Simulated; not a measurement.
# Angle-resolved view of the (110) face of zinc-blende BN (14-atom slab), part 2 of 3

Wanted: the bands by layer, the work function or ionisation potential, and valence spectra of the (110) face of zinc-blende BN (14-atom slab).

DFT, PBEsol, plane-wave PAW, scalar-relativistic; PAW set soft_1.

So far, gap on the k-mesh (eV): step 2 (relaxation) 2.19.

### Step 3. Layer-resolved bands, DOS and potential

This is the main run. States are solved along the surface zone's path and weighed by where they lie along the normal, since photoemission sees the top layers.

input.yaml

```yaml
crystal:
  lattice:
    - [2.556191014, 0.0, 0.0]
    - [0.0, 3.615, 0.0]
    - [0.0, 0.0, 21.968573042]
  atoms:
    - { symbol: "N", position: [0.5, 0.2331602553, 0.674059005] }
    - { symbol: B, position: [0.0, 0.0498208856, 0.6643488176] }
    - { symbol: B, position: [0.5, 0.5003922666, 0.618663003] }
    - { symbol: "N", position: [1.0, 0.7431214646, 0.6177322187] }
    - { symbol: B, position: [0.0, 0.0, 0.558178358] }
    - { symbol: "N", position: [0.5, 0.25, 0.558178358] }
    - { symbol: B, position: [0.5, 0.5, 0.5] }
    - { symbol: "N", position: [1.0, 0.75, 0.5] }
    - { symbol: B, position: [0.0, 0.0, 0.441821642] }
    - { symbol: "N", position: [0.5, 0.25, 0.441821642] }
    - { symbol: B, position: [0.5, 0.5003922666, 0.381336997] }
    - { symbol: "N", position: [1.0, 0.7431214646, 0.3822677813] }
    - { symbol: B, position: [0.0, 0.0498208856, 0.3356511824] }
    - { symbol: "N", position: [0.5, 0.2331602553, 0.325940995] }
kpoints:
  mp_grid: { grid: [10, 8, 1] }
scf:
  occupations: { method: fermi_dirac, width: 0.02 }
  n_extra_bands: 12
hamiltonian:
  xc: pbesol
  pseudopotentials: { kind: paw, paw: { folder: soft_1 }, xc_functional: pbe }
output:
  forces: true
  write_potential: true
  volumetric_format: []
  dos:
    projected: true
    de: 0.05
    e_range: [-30, 12]
    method: { smearing: { sigma: 0.12, scheme: gaussian } }
  eigenstates:
    kpoints:
      - [0.5, 0.0, 0.0]
      - [0.45, 0.0, 0.0]
      - [0.4, 0.0, 0.0]
      - [0.35, 0.0, 0.0]
      - [0.3, 0.0, 0.0]
      - [0.25, 0.0, 0.0]
      # [... 28 more points ...]
      - [0.5, 0.125, 0.0]
      - [0.5, 0.0625, 0.0]
    e_range: [-8.0, 6.0]
    unfold:
      supercell_matrix: [[1, 0, 0], [0, 1, 0], [0, 0, 1]]
      layers:
        axis: 3
        edges: [0.143863, 0.412044, 0.413896, 0.586104, 0.587955, 0.856136]
```

The run is started by

```sh
dft run input.yaml --threads 4 --pin off --max-ram 11264MiB --backend cpu --events-out ev --progress --plain --runs-dir out
```

Numbers of over 12 decimals in the logs are rounded to 6 here.

Log:

```text
[...]
Crystal: 14 atoms, lattice volume = 203.003 Å³
Basis set: ecut = 420 eV, 3993 PW (Γ), exchange–correlation on 36×50×300 points (8 copies of the dense FFT grid, shifted against one another)
Bands: 40, of which v1, the nominal top of the filled ones, is band 28 counted from 1 (27 counted from 0)
Symmetry: 4 space group operations
[...]
k-points: 30 of 80 (time reversal used)
[...]
SCF iter   1: F=—  HF=-3741.132365 eV  |F-HF|=—  |Δ(HF+E_count)|=         —  Δρ=1.12e-1  dr2=2.33e1  ethr=3.10e-3  ⟨swp⟩=11.8  Hψ=8366  notcnv=0  defer=35
[...]
SCF iter   9: F=-3733.250689 eV  HF=-3733.250689 eV  |F-HF|=1.03e-8  |Δ(HF+E_count)|=   2.49e-7  Δρ=5.22e-6  dr2=4.89e-8  ethr=1.79e-10  ⟨swp⟩=35.8  Hψ=16699  notcnv=0
SCF 1 converged in 9 iterations: F = -3733.250689 eV  dr2 = 4.89e-8
[...]
NSCF: frozen V_eff on 36 k-points
[...]
SCF converged after 9 iterations
Free energy (F): -3733.250689 eV
[...]
Internal energy: -3733.250689 eV  (E = F + TS)
E sigma→0 (E₀):  -3733.250689 eV
Fermi energy:    1.738162 eV
[...]
--- Forces (eV/Å), atoms counted from 1 ---
  atom   1  N      0.00000000     0.01467865    -0.00954929
  atom   2  B     -0.00000000    -0.00537458     0.00812394
  atom   3  B      0.00000000    -0.00497248     0.00831345
  atom   4  N      0.00000000    -0.00042919    -0.01392776
  atom   5  B     -0.00000000     0.14902497    -0.35878683
  atom   6  N     -0.00000000     0.01876365     0.04789815
  atom   7  B      0.00000000    -0.19001783     0.00000000
  atom   8  N      0.00000000    -0.15339884     0.00000000
  atom   9  B     -0.00000000     0.14902497     0.35878683
  atom  10  N     -0.00000000     0.01876365    -0.04789815
  atom  11  B      0.00000000    -0.00497248    -0.00831345
  atom  12  N      0.00000000    -0.00042919     0.01392776
  atom  13  B     -0.00000000    -0.00537458    -0.00812394
  atom  14  N      0.00000000     0.01467865     0.00954929
  max |Σ_I F_I| component: 3.47e-5 eV/Å
--- Band table (eV; the first three rows and the last of 30) ---
  k-point 0: bands = [... 24 lower, -0.3925, 0.1239, 0.3933, 0.6387, 5.0233, 5.9356, 6.1446, 6.6441, ... 8 higher]
  k-point 1: bands = [... 24 lower, -0.5769, -0.1509, 0.4208, 0.5520, 5.1169, 5.8530, 6.2096, 6.8038, ... 8 higher]
  k-point 2: bands = [... 24 lower, -1.0512, -0.8300, 0.2012, 0.5509, 5.2549, 5.6910, 6.4821, 7.2976, ... 8 higher]
  k-point 29: bands = [... 24 lower, -2.2115, -1.9265, 0.3622, 0.6215, 4.5687, 4.7466, 9.2763, 9.5121, ... 8 higher]
```

Run time: 42 s. Hardware: 4 threads of Intel Xeon at 2.50GHz (Skylake/Cascade Lake), shared host; peak memory 0.7 GiB.

The column dr2 measures how far the density is from self-consistency, as an energy; F and HF (Harris–Foulkes) agree once it is small.

This step gave:

```yaml
free_energy: -3733.2507 eV
zero_of_energy: valence-band maximum
share_of_occupied_states_in_no_projected_shell: 0.0045 of the occupied states in the window
```

A(k,E), total over k along the path and E. Zero: valence-band maximum.

Ten even steps from '0' (0.0 eV⁻¹) to '9' (8.6 eV⁻¹), each cell a mean:
```
0001100000000000000000000001223200000
0012000000000000000000000000000131000
1120000000000000000000000000000002211
2200000000000000000000000000000000122
0000000000000000000000000000000000000
0000000000000000000000000000000000000
0000000000000000000000000000000000000
0000000000000000000000000000000000000
0000000123333222111122222333332211100
3221123312222111222221111100001122233
0012220012222200000000000000000000000
0000000022222451000000000000000000000
0000112444344347632333221000000000000
0011102321222234689856655433221000000
2200023211000022468753342323445433222
2233433110000223345441013242112332222
2213253435555323642344112223222242112
3354532021112345100234312311334445333
3432433323444341000022320031222234433
6543311244320221101101330124110123676
3227422120013200132333144211334455443
3341233421112201100002302101223310013
```
Columns: k along the path (Å⁻¹) from 0 to 4.20 (not evenly spaced); rows upwards: E (eV) from -6.60 to 3.97.

A(k,E), top over k along the path and E. Zero: valence-band maximum.

Ten even steps from '0' (0.01 eV⁻¹) to '9' (1.94 eV⁻¹), each cell a mean:
```
0003300000000000000000000013457400000
0034000000000000000000000000000462000
2440000000000000000000000000000016432
4400000000000000000000000000000000344
1000000000000000000000000000000000001
0000000000000000000000000000000000000
0000000000000000000000000000000000000
0000000000000000000000000000000000000
1000000245566444322345666666555432211
6543335522221233455543222211112345566
1134431012333100000000000000000000011
0000000032333441000000000000000000000
0000122444345456421232221000000000000
0012101431222335888756655444321000000
3210013311000123599864443322445644333
4455444110001335368641013353222344444
3333265656776544963664123335333222233
5555653131224566100256322412556655555
2222444435675551000024520032333445322
2333422476531222211101530135211122432
2238432231015200143444265321344456662
5551243622222311100002413200123210025
```
Columns: k along the path (Å⁻¹) from 0 to 4.20 (not evenly spaced); rows upwards: E (eV) from -6.60 to 3.97.

A(k,E), middle over k along the path and E. Zero: valence-band maximum.

Ten even steps from '0' (0.01 eV⁻¹) to '9' (5.07 eV⁻¹), each cell a mean:
```
0000000000000000000000000000000000000
0000000000000000000000000000000000000
0000000000000000000000000000000000000
0000000000000000000000000000000000000
0000000000000000000000000000000000000
0000000000000000000000000000000000000
0000000000000000000000000000000000000
0000000000000000000000000000000000000
0000000011111000000000000000000000000
0000000102222000000000000000000000000
0000000021112300000000000000000000000
0000000021111352000000000000000000000
0000011433233227742343210000000000000
0011003211211222489856644332221000000
1100023111000021245652342322334321111
1111331110000212222231013122112311111
0003131323333212421124111212111241000
2242322010001123000112311311222225222
4532322211222230000011210021000113534
8642210112110110101000130112000123698
2225311010002100021222013101223344222
0131222311112101100001101100224200000
```
Columns: k along the path (Å⁻¹) from 0 to 4.20 (not evenly spaced); rows upwards: E (eV) from -6.60 to 3.97.

Peaks of A(k,E) at the labelled points: for each region the eleven nearest the zero at most, each over 6 % of that point's highest, and the highest may be left out; weight and spread sum the levels within three half widths or 0.3 eV, so near peaks share levels. Peaks of the spectral function, the first 40 of 115 rows:

```csv
point,weight on,E (eV),A (1/eV),weight near the peak,rms spread of levels (eV)
X,total,-5.6,5.689,3,0.156
X,total,-5.22,7.03,3,0.08
X,total,-4.6,4.374,2,0.091
X,total,-4.44,4.291,2,0.091
X,total,-3.82,3.576,1,0
X,total,-3.24,6.293,2,0.019
X,total,-0.7,3.546,2,0.147
X,total,-0.42,3.548,2,0.147
X,total,2.2,3.356,1,0
X,total,2.6,3.382,1,0
X,top,-5.6,0.409,0.17,0.16
X,top,-5.2,1.122,0.415,0.066
X,top,-4.6,1.411,0.686,0.091
X,top,-4.44,1.463,0.686,0.091
X,top,-3.82,1.509,0.439,0
X,top,-3.24,1.934,0.61,0.019
X,top,-0.7,1.656,0.91,0.147
X,top,-0.42,1.561,0.91,0.147
X,top,2.2,1.481,0.441,0
X,top,2.6,1.546,0.459,0
X,middle,-5.62,4.852,2.639,0.154
X,middle,-5.28,4.725,2.142,0.084
X,middle,-5.24,4.722,2.142,0.084
X,middle,-4.62,1.523,0.606,0.09
X,middle,-4.46,1.321,0.606,0.09
X,middle,-3.82,0.545,0.12,0
X,middle,-3.26,2.374,0.757,0.019
X,middle,-0.42,0.415,0.176,0.136
X,middle,2.2,0.38,0.113,0
Γ,total,-4.86,3.993,2,0.15
Γ,total,-4.06,7.439,3,0.062
Γ,total,-2.7,3.506,1,0
Γ,total,-2.24,3.733,1,0
Γ,total,-1.84,4.827,2,0.066
Γ,total,-1.76,4.793,2,0.066
Γ,total,-1.04,3.516,1,0
Γ,total,-0.52,3.851,2,0.135
Γ,total,-0.24,4.126,3,0.21
Γ,total,0,3.831,2,0.123
Γ,top,-5.18,1.823,0.53,0.025
```

The DOS has structure finer than the step of the table below, so its rows give means over 1 eV, whole bins alone (the curve runs from -22.1 to 8.82 eV). Peaks (eV: height): total -4.8: 6.90, -3.7: 7.01, -3.3: 6.80, -0.3: 7.56; N 2p -4.8: 4.48, -3.7: 4.74, -3.3: 4.75, -0.3: 6.66; B 2p -14.6: 1.88, -3.7: 1.97, 4.7: 2.72, 8.2: 2.05; B 2s -16.2: 0.496, -15.8: 0.582, -8.5: 1.09, -8.1: 0.882; N 2s -16.2: 2.02, -15.8: 2.63, -15.3: 2.55, -14.6: 2.83.

Table of DOS by E, zero at the valence-band maximum; means over each step; values in states/eV/cell:

```csv
E (eV),total,N 2p,B 2p,B 2s,N 2s
-21,6.2e-4,8.2e-6,4.2e-5,3.1e-4,2.7e-4
-20,0.501,0.0173,0.0960,0.186,0.200
-19,1.11,0.0624,0.310,0.295,0.435
-18,1.72,0.114,0.533,0.346,0.721
-17,2.15,0.133,0.698,0.319,0.990
-16,3.68,0.165,1.17,0.418,1.91
-15,4.22,0.120,1.48,0.231,2.37
-14,0.614,0.0108,0.235,0.00946,0.355
-13,0,0,0,0,0
-12,0,0,0,0,0
-11,0.187,0.109,0.0414,0.0325,0.00260
-10,1.58,0.900,0.375,0.237,0.0577
-9,3.49,2.07,0.746,0.518,0.141
-8,4.36,2.66,0.795,0.627,0.257
-7,3.21,1.98,0.753,0.316,0.142
-6,4.83,3.02,1.23,0.384,0.182
-5,5.29,3.41,1.50,0.240,0.120
-4,6.01,4.01,1.66,0.206,0.108
-3,5.28,3.74,1.36,0.103,0.0585
-2,3.35,2.52,0.719,0.0522,0.0428
-1,1.54,1.25,0.175,0.0176,0.0734
0,2.86,2.52,0.168,0.0139,0.126
1,0,0,0,0,0
2,0.0558,0.00289,0.0455,0.00156,0.00438
3,0.555,0.0645,0.430,0.0199,0.0268
4,1.45,0.190,1.08,0.0916,0.0517
5,2.09,0.293,1.45,0.139,0.127
6,1.08,0.0692,0.517,0.0555,0.218
7,2.22,0.187,0.837,0.0838,0.324
8,4.31,0.483,1.63,0.200,0.492
```

Sums over each group's atoms; a table of it gives point samples, which can step over narrow peaks. Table of DOS of the group by E, zero at the valence-band maximum; 7 of 20 lines; values in states/eV:

```csv
E (eV),other layers: N 2p,inner group: N 2p,layer 1: N 2p,layer 3: N 2p,layer 2: N 2p,inner group: B 2p,other layers: B 2p
-21,0,0,0,0,0,0,0
-20,0.00454,0.00442,0.00235,0.00221,0.00220,0.0272,0.0246
-19,0.0171,0.0250,0.00841,0.0116,0.00864,0.132,0.0811
-18,0.0304,0.0361,0.0142,0.0224,0.0162,0.171,0.128
-17,0.0364,0.0387,0.0163,0.0211,0.0200,0.243,0.160
-16,0.0481,0.0473,0.0216,0.0177,0.0265,0.379,0.301
-15,0.0387,0.0215,0.0215,0.0107,0.0171,0.357,0.426
-14,2.1e-4,9.5e-6,1.9e-4,9.4e-6,1.9e-5,0.00334,0.00536
-13,0,0,0,0,0,0,0
-12,0,0,0,0,0,0,0
-11,0.0109,0.0247,0.00394,0.0152,0.00695,0.00877,0.00562
-10,0.210,0.342,0.0624,0.170,0.148,0.130,0.0967
-9,0.459,0.606,0.126,0.315,0.333,0.245,0.191
-8,1.06,0.899,0.348,0.467,0.715,0.279,0.346
-7,0.624,0.478,0.262,0.272,0.362,0.193,0.214
-6,0.814,0.893,0.330,0.374,0.485,0.389,0.325
-5,0.839,0.996,0.324,0.544,0.515,0.439,0.374
-4,1.08,1.27,0.598,0.617,0.479,0.430,0.514
-3,0.861,1.11,0.406,0.631,0.456,0.393,0.325
-2,0.544,0.966,0.240,0.457,0.304,0.239,0.166
-1,0.291,0.0611,0.247,0.0440,0.0446,0.0148,0.0455
0,0.722,0.165,0.594,0.117,0.128,0.0132,0.0358
1,0,0,0,0,0,0,0
2,3.5e-4,1.2e-4,1.2e-4,1.0e-4,2.3e-4,7.4e-4,0.00835
3,0.0310,0.00958,0.0200,0.00331,0.0109,0.0113,0.219
4,0.110,0.0205,0.0665,0.00658,0.0431,0.0274,0.655
5,0.131,0.0246,0.101,0.00452,0.0301,0.0480,0.626
6,0.0196,0.0183,0.00490,0.00746,0.0147,0.215,0.132
7,0.0379,0.0459,0.0182,0.0193,0.0197,0.253,0.177
8,0.132,0.204,0.0556,0.0939,0.0760,0.692,0.388
```

Simulated valence spectra by photon energy, shown to 13 eV, since a deeper line would dwarf them at some energies; the 100 % can be that line's tail at the edge; this run's widths, added to any smearing of the DOS itself: Gaussian 0.35 eV, Lorentzian 0.1 eV plus 0.05 an eV of depth. Intensity against binding energy, zero at the valence-band maximum; values in % of the maximum within 13 eV:

```csv
binding energy (eV),21.2 eV,40.8 eV,250 eV,1486.7 eV,8047.8 eV
-1.0,1.93,1.84,2.12,2.30,2.22
-0.5,4.14,4.02,4.30,4.08,3.69
0.0,48.1,48.4,47.8,38.9,32.0
0.5,82.2,83.1,84.3,74.3,65.0
1.0,25.6,24.7,25.8,23.4,20.7
1.5,28.1,24.1,24.3,17.3,12.1
2.0,60.9,51.7,50.9,33.9,22.2
2.5,83.0,70.2,66.8,41.5,24.8
3.0,88.7,75.0,72.2,47.7,30.8
3.5,99.0,84.3,81.2,55.9,37.8
4.0,97.5,83.1,83.8,65.9,50.6
4.5,96.9,82.0,83.2,65.7,50.4
5.0,85.3,72.1,75.9,65.1,53.3
5.5,80.0,68.4,76.2,73.7,65.1
6.0,72.2,62.4,72.5,75.1,68.8
6.5,62.5,54.6,65.8,72.0,67.8
7.0,52.9,46.5,57.5,65.1,62.1
7.5,49.5,44.0,58.4,72.2,71.8
8.0,63.1,56.5,77.7,99.2,99.4
8.5,61.9,55.0,74.3,90.8,88.3
9.0,47.2,41.2,55.4,67.5,65.6
9.5,35.2,30.5,41.6,51.9,51.2
10.0,23.7,20.7,28.9,37.1,37.1
10.5,13.1,11.7,17.3,23.7,24.5
11.0,6.27,5.99,10.4,17.0,18.8
11.5,-,3.58,8.13,16.0,18.8
12.0,-,2.86,8.36,18.4,22.4
12.5,-,2.78,10.1,23.9,29.6
```

Maxima picked by a test of local sharpness, so broad peaks and shoulders can be missing; peaks within 0.45 eV of a curve's cut are left out. Valence peaks, by row:

```csv
photon energy (eV),binding energy (eV),height (% of the maximum within 13 eV),main shell,its share (%)
21.2,8.151,64.1,N 2p,80.36
21.2,5.601,80.89,N 2p,78.83
21.2,4.501,96.96,N 2p,79.54
21.2,3.701,100,N 2p,80.81
21.2,0.3005,98.78,N 2p,95.76
40.8,15.4,24.82,N 2s,57.94
40.8,8.151,57.4,N 2p,81.6
40.8,5.601,69.41,N 2p,84.36
40.8,3.701,85.41,N 2p,87.75
40.8,0.3005,100,N 2p,95.68
250,15.35,144.4,N 2s,91.69
250,8.101,78.73,N 2p,54.38
250,5.651,78.53,N 2p,67.57
250,4.651,83.57,N 2p,76.35
250,3.851,84.14,N 2p,79.18
250,0.3505,100,N 2p,79.35
1487,15.35,378,N 2s,95.85
1487,8.051,100,N 2s,51.62
1487,5.751,78.63,N 2s,47.48
1487,4.751,68.5,N 2s,39.92
1487,4.051,66.15,N 2p,42.12
1487,0.3505,85.57,N 2s,58.99
8048,15.35,477.5,N 2s,96.96
8048,8.051,100,N 2s,65.99
8048,6.451,68.02,N 2s,67.08
8048,5.751,71.07,N 2s,67.13
8048,4.801,54.76,N 2s,64.54
8048,4.051,51.08,N 2s,65.58
8048,2.251,25.7,N 2s,63.85
8048,0.3505,73.32,N 2s,87.57
```

The planar mean, electrostatic potential oscillates, so the rows of the table below give means over windows of 1.32 Å about each position, cut where the curve ends. Its maxima inside the range that stand out by 2 % of the span (Å: eV): 7.8: -7.56, 9.1: -3.89, 10.4: -4.60, 11.6: -4.60, 12.9: -3.89, 14.2: -7.56. Its minima: 7.3: -10.5, 8.3: -12.3, 9.7: -11.8, 11.0: -11.9, 12.3: -11.8, 13.6: -12.3, 14.6: -10.5.

From the valence-band maximum. Planar mean, electrostatic potential against z; means over each step:

```csv
z (Å),"planar mean, electrostatic potential (eV)"
0.66,6.67
1.98,6.67
3.30,6.67
4.62,6.66
5.94,5.52
7.26,-7.24
8.58,-8.74
9.90,-8.41
11.22,-8.47
12.54,-8.25
13.86,-9.86
15.18,-2.78
16.50,6.44
17.82,6.67
19.14,6.67
20.46,6.67
21.78,6.67
```

The intensity has structure finer than the step of the table below, so its rows give means over 1 eV, whole bins alone (the curve runs from -22.1 to 1.42 eV). Peaks (eV: height): N K -8.2: 54.8, -3.7: 85.7, -0.3: 98.6; N K, E along x -8.4: 63.4, -4.7: 93.7; N K, E along y -8.5: 55.4, -3.8: 92.7, -0.3: 124; N K, E along z -8.0: 52.4, -3.5: 89.3, -0.4: 154; B K -15.2: 67.5, -4.6: 100.0, -0.4: 23.4.

Shapes are the site's partial DOS without matrix elements, which overweights lines from ligand s bands. The intensity by emission energy less the core level's binding energy, zero at the valence-band maximum; means over each step; 7 of 8 lines; values in % of the unpolarised maximum:

```csv
emission energy less the core level's binding energy (eV),N K,"N K, E along x","N K, E along y","N K, E along z",B K,"B K, E along x","B K, E along y"
-21,0.371,0.374,0.358,0.382,3.36,3.62,3.35
-20,0.762,0.744,0.724,0.819,8.84,9.37,8.83
-19,1.50,1.47,1.44,1.57,18.8,20.4,19.2
-18,2.31,2.28,2.23,2.42,29.9,32.8,30.3
-17,2.86,2.91,2.85,2.84,41.8,47.9,43.0
-16,3.19,2.96,3.12,3.48,59.4,68.1,60.1
-15,2.63,2.32,2.44,3.14,64.6,77.4,64.7
-14,1.47,1.41,1.34,1.66,27.0,36.6,22.9
-13,1.29,1.42,1.29,1.16,7.22,9.07,6.62
-12,2.01,2.39,2.06,1.58,4.63,5.55,4.40
-11,5.90,7.98,6.14,3.58,7.66,9.82,7.16
-10,19.7,22.2,21.0,16.0,23.3,24.8,21.2
-9,40.3,45.6,44.6,30.8,41.0,43.7,38.9
-8,51.2,56.8,49.5,47.4,46.7,43.2,49.1
-7,45.5,55.4,42.2,38.9,48.0,50.3,51.4
-6,60.7,68.4,58.0,55.7,70.4,72.4,70.8
-5,72.8,83.1,67.9,67.4,89.2,96.3,90.1
-4,83.4,82.6,84.1,83.5,97.3,94.7,92.6
-3,78.9,81.0,77.0,78.7,81.8,83.7,77.7
-2,54.1,52.0,55.1,55.3,45.4,44.4,42.0
-1,34.5,21.9,34.3,47.1,14.3,15.5,13.1
0,49.8,9.87,61.9,77.8,11.2,9.29,10.7
```

Window up to 8.8 eV. Shell moments, by row:

```csv
element,shell,occupied states an atom,centre of occupied part (eV),rms width of occupied part (eV),centre up to the window's top (eV),rms width up to the window's top (eV)
N,2s,1.184,-14.53,4.233,-11.48,8.476
N,2p,4.114,-4.973,3.221,-4.414,4.02
B,2s,0.6503,-11.12,5.386,-8.915,7.713
B,2p,2.005,-8.77,5.561,-4.052,8.365
```

(Continued in part 3 of 3.)

[Logs are printed without paths, hosts, clocks, repeated set-up lines and the standing remarks that a program may print on its own settings, such as how far it seeks lower states.]

[Hosts, paths, dates, database ids (printed as entryN), source tags and the programs' standing remarks are cut or masked in the printed files.]

[Maps of the electrostatic potential energy from the program leave out the sawtooth potential of an applied field or a dipole correction, so their vacuum need not be flat; work functions include it.]
